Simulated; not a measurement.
### CsAu2: relaxing a made-up structure

Symmetry: Fd-3m, No. 227, cubic system. The conventional cell has a = 8.574 Å, b = 8.574 Å, c = 8.574 Å, α = 90.00°, β = 90.00°, γ = 90.00°. Nearest to Au lie 6 Au at 3.03 Å and 6 Cs at 3.55 Å. Nearest to Cs lie 12 Au at 3.55 Å and 4 Cs at 3.71 Å. Farther neighbours are not listed.

```
Au Cs
1.0
     0.00000    4.28698    4.28698
     4.28698    0.00000    4.28698
     4.28698    4.28698    0.00000
Au Cs
4 2
Direct
  0.62500 0.12500 0.62500
  0.62500 0.62500 0.12500
  0.12500 0.62500 0.62500
  0.62500 0.62500 0.62500
  0.25000 0.25000 0.25000
  0.00000 0.00000 0.00000
```

```yaml
method: DFT, r2SCAN, plane-wave PAW, files of the set soft_1, scalar-relativistic, no spin, cell and ions relaxed at zero pressure; PAW set soft_1 (and 1 further level or step)
program: unnamed code
settings_of_one_run: cutoff 500 eV, 5×5×5 k-mesh, Fermi-Dirac occupations, smearing width 0.05 eV, PAW set soft 1
cost: 2 runs, 61 s in all on 4 threads of Intel Xeon Platinum 8259CL at 2.50GHz (Skylake/Cascade Lake), shared host (the runs of this entry)
notes: Bands cross the Fermi level, so it is a metal or semimetal at this level. Spin-orbit coupling is left out, which can matter for elements this heavy.
space_group_relaxed: Fd-3m
conventional_cell: a = 8.574, b = 8.574, c = 8.574 Å; α = 90.0°, β = 90.0°, γ = 90.0°
volume_per_atom: 26.26 Å³ (guess 36.78)
```

CsAu2 relaxes to Fd-3m with a = 8.574, b = 8.574 and c = 8.574 Å. The guessed volume was 40 % too large.

[Logs are printed without paths, hosts, clocks, repeated set-up lines and the standing remarks that a program may print on its own settings, such as how far it seeks lower states.]

[Hosts, paths, dates, database ids (printed as entryN), source tags and the programs' standing remarks are cut or masked in the printed files.]
